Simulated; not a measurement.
**Alpha-Ga2Se3 ferroelectric layer monolayer in a perpendicular field**

Aim: how the alpha-Ga2Se3 ferroelectric layer monolayer screens a field along its normal, and what the field does to its bands. A positive field points along +c.

Main program and level: unnamed code; plane-wave DFT, PBE-D3(BJ), built-in PAW (set soft_1); PAW set soft_1, in the first sound run; inputs show where later runs differ.

### 1. The starting structure

The cell holds 5 atoms: 3 Se and 2 Ga. Its edges and angles: a = 3.840 Å, b = 3.840 Å, c = 44.170 Å, α = 90.0°, β = 90.0°, γ = 120.0°. Vacuum lies along c.

### 2. Relaxing the slab

The starting cell is a guess, so the in-plane lattice and the atoms are relaxed first, with the slab cut off from its images along the normal.

File input.yaml:

```yaml
crystal:
  lattice:
    - [3.84, 0.0, 0.0]
    - [-1.92, 3.3255375505, 0.0]
    - [0.0, 0.0, 44.1701484463]
  atoms:
    - { symbol: Se, position: [0.0, 0.0, 0.425626824] }
    - { symbol: Ga, position: [0.3333333333, 0.6666666667, 0.4536891258] }
    - { symbol: Se, position: [0.3333333333, 0.6666666667, 0.5084772595] }
    - { symbol: Ga, position: [0.6666666667, 0.3333333333, 0.5460735201] }
    - { symbol: Se, position: [0.0, 0.0, 0.574373176] }
  periodic: [true, true, false]
kpoints:
  mp_grid: { grid: [12, 12, 1] }
hamiltonian:
  xc: pbe
  dispersion: d3bj
  pseudopotentials: { kind: paw, paw: { folder: soft_1 } }
scf:
  occupations: { method: fermi_dirac, width: 0.05 }
  convergence: { dr2_threshold: 1.0e-09 }
relax:
  f_tol: 0.004
  max_steps: 90
  cell: {}
output:
  write_potential: true
  write_density: true
  volumetric_format: npy
```

The run is started by

```sh
$ dft run input.yaml --threads 4 --pin off --max-ram 6144MiB --backend cpu --events-out ev --progress --plain --runs-dir out
```

Numbers of over 12 decimals in the logs are rounded to 6 here.

Log:

```text
Warning: relax.cell: scf.convergence.dr2_threshold = 1e-9 eV is looser than the 1.82103044212e-10 eV advised for a relaxation that steers and ends on the stress (1e-10 eV for each atom of the cell: 5, times the square of relax.cell.stress_2d_tol = 0.05 N/m over 16.6 Å (the atoms' height at the walk's start and 5 Å past either face), 3.017e-2 GPa, over a crystal's default 0.05). What an SCF threshold leaves in a stress goes as its square root, and in the free energy as the threshold itself, and one threshold admits the most on a small cell: [figures from the program's tests cut] Set scf.convergence.dr2_threshold to 1.82103044212e-10 eV or tighter. [rest of the remark cut]
Engine: dft, x86_64-unknown-linux-gnu
Pseudopotentials: kind: paw
Pseudopotential: Se, paw, valence charge 16, recommended cutoff 420 eV (normal), soft_1/Se.paw
Pseudopotential: Ga, paw, valence charge 13, recommended cutoff 420 eV (normal), soft_1/Ga.paw
Functional definition: PBE
  parameter kappa = 0.804
  parameter beta = 0.066725
  exchange = pbe_x(kappa = kappa, mu = beta*pi^2/3)
  correlation = pbe_c(beta = beta)
Crystal: 5 atoms, lattice volume = 564.056 Å³
Basis set: ecut = 420 eV, 10983 PW (Γ), exchange–correlation on 54×54×600 points (8 copies of the dense FFT grid, shifted against one another)
Bands: 45, of which v1, the nominal top of the filled ones, is band 37 counted from 1 (36 counted from 0)
Symmetry: 6 space group operations
Space group: P3m1 (ITA 156), of the structure as read, at distance tolerance 8.3e-5 Å
k-points: 19 of 144 (time reversal used)
Non-local potential: Se, projectors of the file, l = 0: 2, l = 1: 2, l = 2: 3, l = 3: 1
Non-local potential: Ga, projectors of the file, l = 0: 2, l = 1: 2, l = 2: 3, l = 3: 1
PAW form: soft (Blöchl's): semilocal exchange-correlation on the pseudo side does not see the compensation charge
PAW one-centre angular grid: Se, 590 points (default); XC on 64 Gauss nodes
PAW one-centre angular grid: Ga, 590 points (default); XC on 64 Gauss nodes
Initial density: superposition of atomic densities (neutral atoms: chi_scale 0, normalization atom)
Initial wavefunctions: pseudopotential atomic-orbital guess
Functional: x = pbe(κ = 0.804, μ = 0.219515), c = pbe(β = 0.066725)
iter 1 solved again at ethr=2.94e-3 eV; its pass at ethr=3.10e-3 eV (dr2=2.17e0 eV) is discarded
SCF iter   1: F=—  HF=-23977.490254 eV  |F-HF|=—  |Δ(HF+E_count)|=         —  Δρ=1.71e-2  dr2=2.18e0  ethr=2.94e-3  ⟨swp⟩=1.3  Hψ=5561  notcnv=0
preconditioner: auto → Resta (q_TF=auto, 1.945 Å⁻¹)  ε∞=1.6  [insulator: Δε(μ)=1.489 eV  Ē_g=13.732 eV  σ=0.050 eV  W_gap=1.00  n_scr=68 (ndim 8)  ℏωp=10.4 eV  f_vac=0.765  D(μ)=0.00/eV (n_scr^D=0)  ε∞_Penn≈1.6  vacuum switching on, ρ_ref=1.4e-2 e/Å³]
SCF iter   2: F=—  HF=-23977.364228 eV  |F-HF|=—  |Δ(HF+E_count)|=   1.26e-1  Δρ=9.63e-3  dr2=5.57e0  ethr=2.94e-3  ⟨swp⟩=4.8  Hψ=2598  notcnv=0  defer=54  recentre
preconditioner: auto → LDOS  [insulator: Δε(μ)=0.245 eV  Ē_g=13.881 eV  σ=0.050 eV  W_gap=0.83  n_scr=68 (ndim 8)  ℏωp=10.4 eV  f_vac=0.767  D(μ)=0.42/eV (n_scr^D=4)  ε∞_Penn≈1.6  β→1.0]
SCF iter   3: F=—  HF=-23977.140546 eV  |F-HF|=—  |Δ(HF+E_count)|=   2.24e-1  Δρ=9.61e-3  dr2=1.07e0  ethr=2.94e-3  ⟨swp⟩=4.4  Hψ=1347  notcnv=0  defer=40
SCF iter   4: F=—  HF=-23977.078889 eV  |F-HF|=—  |Δ(HF+E_count)|=   6.17e-2  Δρ=2.92e-3  dr2=2.83e-1  ethr=1.45e-3  ⟨swp⟩=3.6  Hψ=1296  notcnv=0  defer=55
SCF iter   5: F=—  HF=-23977.029187 eV  |F-HF|=—  |Δ(HF+E_count)|=   4.97e-2  Δρ=1.21e-3  dr2=3.85e-2  ethr=3.83e-4  ⟨swp⟩=4.5  Hψ=1494  notcnv=0  defer=53
SCF iter   6: F=—  HF=-23977.023778 eV  |F-HF|=—  |Δ(HF+E_count)|=   5.41e-3  Δρ=3.81e-4  dr2=5.65e-4  ethr=5.20e-5  ⟨swp⟩=3.4  Hψ=1389  notcnv=0  defer=45
SCF iter   7: F=—  HF=-23977.023957 eV  |F-HF|=—  |Δ(HF+E_count)|=   1.79e-4  Δρ=1.29e-4  dr2=8.58e-5  ethr=7.64e-7  ⟨swp⟩=3.3  Hψ=1751  notcnv=0  defer=45
SCF iter   8: F=—  HF=-23977.023936 eV  |F-HF|=—  |Δ(HF+E_count)|=   2.05e-5  Δρ=3.33e-5  dr2=4.32e-6  ethr=1.16e-7  ⟨swp⟩=2.6  Hψ=1409  notcnv=0  defer=45
SCF iter   9: F=—  HF=-23977.023921 eV  |F-HF|=—  |Δ(HF+E_count)|=   1.50e-5  Δρ=8.05e-6  dr2=1.29e-6  ethr=5.84e-9  ⟨swp⟩=2.9  Hψ=1570  notcnv=0  defer=45
SCF iter  10: F=—  HF=-23977.023921 eV  |F-HF|=—  |Δ(HF+E_count)|=   2.86e-8  Δρ=4.45e-6  dr2=6.47e-7  ethr=1.74e-9  ⟨swp⟩=2.4  Hψ=1452  notcnv=0  defer=45
SCF iter  11: F=—  HF=-23977.023921 eV  |F-HF|=—  |Δ(HF+E_count)|=   2.60e-8  Δρ=1.93e-6  dr2=4.51e-8  ethr=8.74e-10  ⟨swp⟩=2.0  Hψ=948  notcnv=0  defer=45
SCF iter  12: F=—  HF=-23977.023921 eV  |F-HF|=—  |Δ(HF+E_count)|=   5.40e-9  Δρ=7.14e-7  dr2=5.35e-9  ethr=6.10e-11  ⟨swp⟩=2.9  Hψ=1290  notcnv=0  defer=45
SCF iter  13: F=—  HF=-23977.023921 eV  |F-HF|=—  |Δ(HF+E_count)|=   3.31e-9  Δρ=3.20e-7  dr2=3.47e-9  ethr=1.35e-12  ⟨swp⟩=10.1  Hψ=5722  notcnv=0
SCF iter  14: F=-23977.023921 eV  HF=-23977.023921 eV  |F-HF|=2.91e-10  |Δ(HF+E_count)|=   1.56e-9  Δρ=9.62e-8  dr2=9.59e-11  ethr=1.35e-12  ⟨swp⟩=7.0  Hψ=5090  notcnv=0
SCF 1 converged in 14 iterations: F = -23977.023921 eV  dr2 = 9.59e-11
  greatest PAW one-centre occupation: 1.000 electrons in one spin orbital (limit 2), on the Se atom at site 4 (counted from 0), in its partial waves of l = 2
relax step   1: F+E_penalty+E_count = -23977.02392142 eV  Δ(F+E_penalty+E_count) = +0.000e0 eV  max|allowed force component| = 7.771e-1 eV/Å  Δτ_max = 0.0000 Å  P = -2.501 N/m  Ω = 564.056 Å³  fix = [c, alpha, beta]  reactions: c -0.000 N/m  (14 SCF iters, accepted)
Crystal: 5 atoms, lattice volume = 558.683 Å³
Basis set: ecut = 420 eV, 10899 PW (Γ), exchange–correlation on 54×54×600 points (8 copies of the dense FFT grid, shifted against one another)
Initial density: handed on by an earlier stage of this run
Initial wavefunctions: those handed on with the density
iter 1 solved again at ethr=2.59e-4 eV; its pass at ethr=3.10e-3 eV (dr2=1.91e-1 eV) is discarded
SCF iter   1: F=—  HF=-23977.130269 eV  |F-HF|=—  |Δ(HF+E_count)|=         —  Δρ=6.27e-3  dr2=1.92e-1  ethr=2.59e-4  ⟨swp⟩=3.7  Hψ=4377  notcnv=0
preconditioner: auto → Resta (q_TF=auto, 1.948 Å⁻¹)  ε∞=1.5  [insulator: Δε(μ)=1.079 eV  Ē_g=14.350 eV  σ=0.050 eV  W_gap=1.00  n_scr=68 (ndim 8)  ℏωp=10.4 eV  f_vac=0.778  D(μ)=0.00/eV (n_scr^D=0)  ε∞_Penn≈1.5  vacuum switching on, ρ_ref=1.5e-2 e/Å³]
SCF iter   2: F=—  HF=-23977.193467 eV  |F-HF|=—  |Δ(HF+E_count)|=   6.32e-2  Δρ=4.02e-3  dr2=1.11e0  ethr=2.59e-4  ⟨swp⟩=5.3  Hψ=2425  notcnv=0  defer=46  recentre
[...]
SCF iter   3: F=—  HF=-23977.130629 eV  |F-HF|=—  |Δ(HF+E_count)|=   6.34e-3  Δρ=1.32e-3  dr2=1.19e-2  ethr=2.67e-5  ⟨swp⟩=3.7  Hψ=1376  notcnv=0  defer=43
SCF iter   4: F=—  HF=-23977.129608 eV  |F-HF|=—  |Δ(HF+E_count)|=   1.02e-3  Δρ=7.37e-4  dr2=1.17e-3  ethr=1.61e-5  ⟨swp⟩=2.6  Hψ=1027  notcnv=0  defer=43
SCF iter   5: F=—  HF=-23977.129671 eV  |F-HF|=—  |Δ(HF+E_count)|=   6.30e-5  Δρ=1.20e-4  dr2=6.20e-5  ethr=1.58e-6  ⟨swp⟩=3.1  Hψ=1613  notcnv=0  defer=43
SCF iter   6: F=—  HF=-23977.129672 eV  |F-HF|=—  |Δ(HF+E_count)|=   1.19e-6  Δρ=3.16e-5  dr2=6.30e-6  ethr=8.38e-8  ⟨swp⟩=2.8  Hψ=1481  notcnv=0  defer=43
SCF iter   7: F=—  HF=-23977.129657 eV  |F-HF|=—  |Δ(HF+E_count)|=   1.49e-5  Δρ=1.07e-5  dr2=8.00e-7  ethr=8.52e-9  ⟨swp⟩=2.7  Hψ=1392  notcnv=0  defer=44
SCF iter   8: F=—  HF=-23977.129657 eV  |F-HF|=—  |Δ(HF+E_count)|=   1.17e-7  Δρ=6.45e-6  dr2=1.20e-7  ethr=1.08e-9  ⟨swp⟩=2.8  Hψ=1543  notcnv=0  defer=44
SCF iter   9: F=—  HF=-23977.129657 eV  |F-HF|=—  |Δ(HF+E_count)|=   2.30e-8  Δρ=1.65e-6  dr2=7.25e-9  ethr=1.62e-10  ⟨swp⟩=2.6  Hψ=1336  notcnv=0  defer=44
SCF iter  10: F=—  HF=-23977.129657 eV  |F-HF|=—  |Δ(HF+E_count)|=   7.35e-9  Δρ=4.30e-7  dr2=1.09e-9  ethr=9.80e-12  ⟨swp⟩=2.9  Hψ=1585  notcnv=0  defer=44
SCF iter  11: F=-23977.129657 eV  HF=-23977.129657 eV  |F-HF|=2.18e-11  |Δ(HF+E_count)|=  3.46e-10  Δρ=1.65e-7  dr2=1.96e-10  ethr=1.35e-12  ⟨swp⟩=9.3  Hψ=5542  notcnv=0
SCF 3 converged in 11 iterations: F = -23977.129657 eV  dr2 = 1.96e-10
relax step   3: F+E_penalty+E_count = -23977.12965733 eV  Δ(F+E_penalty+E_count) = -1.950e-2 eV  max|allowed force component| = 1.440e-1 eV/Å  Δτ_max = 0.0610 Å  P = -0.344 N/m  Ω = 552.950 Å³  energy of the carried Pulay correction = +3.895e-4 eV  fix = [c, alpha, beta]  reactions: c -0.000 N/m  (11 SCF iters, accepted)
[...]
relax step   4: F+E_penalty+E_count = -23977.13133947 eV  Δ(F+E_penalty+E_count) = -1.682e-3 eV  max|allowed force component| = 5.515e-2 eV/Å  Δτ_max = 0.0052 Å  P = -0.132 N/m  Ω = 550.837 Å³  energy of the carried Pulay correction = +4.644e-4 eV  fix = [c, alpha, beta]  reactions: c -0.000 N/m  (9 SCF iters, accepted)
[...]
relax step   5: F+E_penalty+E_count = -23977.13165882 eV  Δ(F+E_penalty+E_count) = -3.194e-4 eV  max|allowed force component| = 2.290e-3 eV/Å  Δτ_max = 0.0038 Å  P = -0.011 N/m  Ω = 549.886 Å³  energy of the carried Pulay correction = +4.983e-4 eV  fix = [c, alpha, beta]  reactions: c -0.000 N/m  (8 SCF iters, accepted)
Initial wavefunctions: pseudopotential atomic-orbital guess (no wavefunctions were taken with the density)
iter 1 solved again at ethr=8.57e-7 eV; its pass at ethr=3.10e-3 eV (dr2=6.34e-4 eV) is discarded
SCF iter   1: F=—  HF=-23977.131128 eV  |F-HF|=—  |Δ(HF+E_count)|=         —  Δρ=1.47e-5  dr2=4.05e-7  ethr=8.57e-7  ⟨swp⟩=4.9  Hψ=7248  notcnv=0
eigensolver tolerance schedule: the retry pair's looser diagonalisation over-reported the residual by 1567.31 of it (diagonalisation noise at 0.77 of the residual, at the tolerance the schedule requests for it); recorded, not acted on — ethr = c·dr2/N_el stays at c = 1.0e-1
preconditioner: auto → Resta (q_TF=auto, 1.953 Å⁻¹)  ε∞=1.5  [insulator: Δε(μ)=1.041 eV  Ē_g=14.270 eV  σ=0.050 eV  W_gap=1.00  n_scr=56 (ndim 8)  ℏωp=10.5 eV  f_vac=0.774  D(μ)=0.00/eV (n_scr^D=0)  ε∞_Penn≈1.5  vacuum switching on, ρ_ref=1.5e-2 e/Å³]
SCF iter   2: F=—  HF=-23977.131117 eV  |F-HF|=—  |Δ(HF+E_count)|=   1.04e-5  Δρ=1.39e-5  dr2=4.71e-7  ethr=5.47e-10  ⟨swp⟩=4.0  Hψ=2479  notcnv=0
SCF iter   3: F=—  HF=-23977.131117 eV  |F-HF|=—  |Δ(HF+E_count)|=   2.30e-8  Δρ=2.56e-6  dr2=9.50e-8  ethr=5.47e-10  ⟨swp⟩=2.0  Hψ=1511  notcnv=0
SCF iter   4: F=—  HF=-23977.131117 eV  |F-HF|=—  |Δ(HF+E_count)|=   1.52e-8  Δρ=2.25e-6  dr2=5.00e-7  ethr=1.28e-10  ⟨swp⟩=3.0  Hψ=1483  notcnv=0
SCF iter   5: F=—  HF=-23977.131117 eV  |F-HF|=—  |Δ(HF+E_count)|=   4.58e-8  Δρ=5.12e-7  dr2=1.85e-8  ethr=1.28e-10  ⟨swp⟩=2.0  Hψ=967  notcnv=0
SCF iter   6: F=-23977.131117 eV  HF=-23977.131117 eV  |F-HF|=6.91e-10  |Δ(HF+E_count)|=   1.57e-9  Δρ=2.67e-7  dr2=4.88e-10  ethr=1.35e-12  ⟨swp⟩=12.6  Hψ=6900  notcnv=0
SCF 6 converged in 6 iterations: F = -23977.131117 eV  dr2 = 4.88e-10
relax step   6: F+E_penalty+E_count = -23977.13111742 eV  Δ(F+E_penalty+E_count) = +5.414e-4 eV  max|allowed force component| = 2.259e-3 eV/Å  Δτ_max = 0.0000 Å  P = -0.009 N/m  Ω = 549.886 Å³  fix = [c, alpha, beta]  reactions: c -0.000 N/m  stress off target by 9.00e-3 N/m on what of the cell is left free  SCF on the basis re-selected at this cell (its energy is not comparable with the rows above)  (6 SCF iters)
basis re-selected at this cell: Δ(F+E_penalty+E_count) = +5.414e-4 eV, ΔP = +0.002 N/m vs the last step (what re-selecting the basis moved, of the pressure what is left beyond the Pulay correction that the steps carried, after the strain that the cell walked since its last selection, with what the two solves' SCF thresholds leave and, on support functions, any second-order correction that the steps lacked; it is no m [...]
SCF converged after 6 iterations
Free energy (F): -23977.131117 eV
Harris-Foulkes:  -23977.131117 eV  (|F-HF|=6.91e-10)
Internal energy: -23977.131116 eV  (E = F + TS)
E sigma→0 (E₀):  -23977.131116 eV
Entropy (-TS):   -0.000002 eV (-0.000 meV/atom)
Fermi energy:    -4.854482 eV
--- Per-component energies (eV) ---
  E_band       = -2243.633416
  E_kinetic    = 554.909339
  E_local      = -339003.019185  (includes V_loc(G=0)·N_el)
  E_nonlocal   = -1247.098117
  E_hartree    = 169608.798802
  E_xc         = -380.830645
  E_vxc        = -381.669322  (∫ρ·V_xc dr)
  E_paw        = -10376.621861  (= ΣΔE_a)
  E_vpaw       = -1384.355763  (= ΣTr[D̂ρ^β])
  E_aug_tail   = -0.001541  (compensation charges beyond the density's cutoff)
  E_ewald      = 156868.021909
  E_disp       = -1.289817  (pairwise vdW)
  E_smearing   = -0.000002  (= −TS)
  E_closure    = -0.000000  (closes the sum)
  Σ components = -23977.131117   (vs F -23977.131117, Δ=0.00e0)
--- Forces (eV/Å), atoms counted from 1 ---
  atom   1  Se     0.00000000     0.00000000    -0.00113254
  atom   2  Ga     0.00000000     0.00000000     0.00043287
  atom   3  Se     0.00000000     0.00000000     0.00225888
  atom   4  Ga    -0.00000000    -0.00000000    -0.00210240
  atom   5  Se     0.00000000    -0.00000000     0.00054497
  max |Σ_I F_I| component: 1.78e-6 eV/Å
--- 2D stress c σ (N/m, compression-positive) ---
       -0.009001       0.000000      -0.000000
        0.000000      -0.009001      -0.000000
       -0.000000      -0.000000      -0.000000
  P = ½ c Tr σ = -0.0090 N/m
--- Band table (eV; the first three rows and the last of 19) ---
  k-point 0: bands = [... 33 lower, -5.7666, -5.7666, -5.6296, -5.6296, -4.3854, -3.3747, -1.7060, -1.0239, ... 4 higher]
  k-point 1: bands = [... 33 lower, -6.3988, -6.0727, -5.8471, -5.4716, -3.9357, -2.9683, -1.4294, -1.2407, ... 4 higher]
  k-point 2: bands = [... 33 lower, -6.7700, -6.5039, -6.3441, -5.4261, -3.4394, -2.6913, -1.7047, -0.8527, ... 4 higher]
  k-point 18: bands = [... 33 lower, -8.2740, -7.9030, -7.4733, -5.9685, -3.4719, -2.9231, -1.2959, -0.4161, ... 4 higher]
  the weakly bound empty levels are not read free of the cell's end (no_gap_told)
--- Relaxed structure (5 steps of the walk, 5 accepted, 1 SCFs on fresh bases) ---
  F+E_penalty+E_count = -23977.13111742 eV   max|allowed force component| = 2.259e-3 eV/Å   (the final SCF, on the basis selected at the relaxed cell)
  cell:  # Å, volume = 549.8862 Å³
    - [3.791462, 0, 0]
    - [-1.895731, 3.283502, 0]
    - [0, 0, 44.1701484463]
  atoms:
    - { symbol: Se, position: [-1.0065607286390492e-17, -3.3306690739077814e-17, 0.428839] }
    - { symbol: Ga, position: [0.333333, 0.666667, 0.454969] }
    - { symbol: Se, position: [0.333333, 0.666667, 0.507994] }
    - { symbol: Ga, position: [0.666667, 0.333333, 0.544025] }
    - { symbol: Se, position: [-1.7694063906990493e-17, -3.3306690739077814e-17, 0.572413] }
```

Run time: 60 s. Hardware: 4 threads of AMD EPYC 7R13 (Zen 3), shared host; peak memory 1.2 GiB; 3.9 min of CPU time.

Step by step:

```tsv
step	energy less that of the first step (eV)	largest force component (eV/Å)	volume (Å³)
1	0.0000	0.7771	564.06
2	-0.0862	0.4451	558.68
3	-0.1057	0.1440	552.95
4	-0.1074	0.0551	550.84
5	-0.1077	0.0023	549.89
6*	-0.1072	0.0023	549.89
```

Relaxation steps marked * repeat the geometry before them on a plane-wave basis chosen anew for their cell, so energy and pressure can jump there.

Forces are held to the 6 operations that the run works with; a distortion that breaks them can't arise in this run.

```tsv
cell as run	before	after	change
a (Å)	3.840	3.791	-1.3 %
b (Å)	3.840	3.791	-1.3 %
```

The atoms that moved most (Å, along periodic axes as changes of fractional coordinates times the final cell, across vacuum about the mean position):

```tsv
atom	dx	dy	dz	length
Se1	0.000	0.000	0.142	0.142
Ga4	0.000	0.000	-0.091	0.091
Se5	0.000	0.000	-0.087	0.087
Ga2	0.000	0.000	0.057	0.057
Se3	0.000	0.000	-0.021	0.021
```

The relaxed structure:

```cif
data_structure
_symmetry_space_group_name_H-M 'P 1'
_symmetry_Int_Tables_number 1
_cell_length_a 3.7915
_cell_length_b 3.7915
_cell_length_c 44.1701
_cell_angle_alpha 90.000
_cell_angle_beta 90.000
_cell_angle_gamma 120.000
_cell_volume 549.89
loop_
_atom_site_label
_atom_site_type_symbol
_atom_site_fract_x
_atom_site_fract_y
_atom_site_fract_z
_atom_site_occupancy
Se1 Se 0.00000 0.00000 0.42884 1
Ga2 Ga 0.33333 0.66667 0.45497 1
Se3 Se 0.33333 0.66667 0.50799 1
Ga4 Ga 0.66667 0.33333 0.54402 1
Se5 Se 0.00000 0.00000 0.57241 1
```

The lattice constant a goes from 3.840 to 3.791 Å.

[end of part 1 of 3]

[Logs are printed without paths, hosts, clocks, repeated set-up lines and the standing remarks that a program may print on its own settings, such as how far it seeks lower states.]

[Hosts, paths, dates, database ids (printed as entryN), source tags and the programs' standing remarks are cut or masked in the printed files.]

[Maps of the electrostatic potential energy from the program leave out the sawtooth potential of an applied field or a dipole correction, so their vacuum need not be flat; planar profiles and work functions include it.]
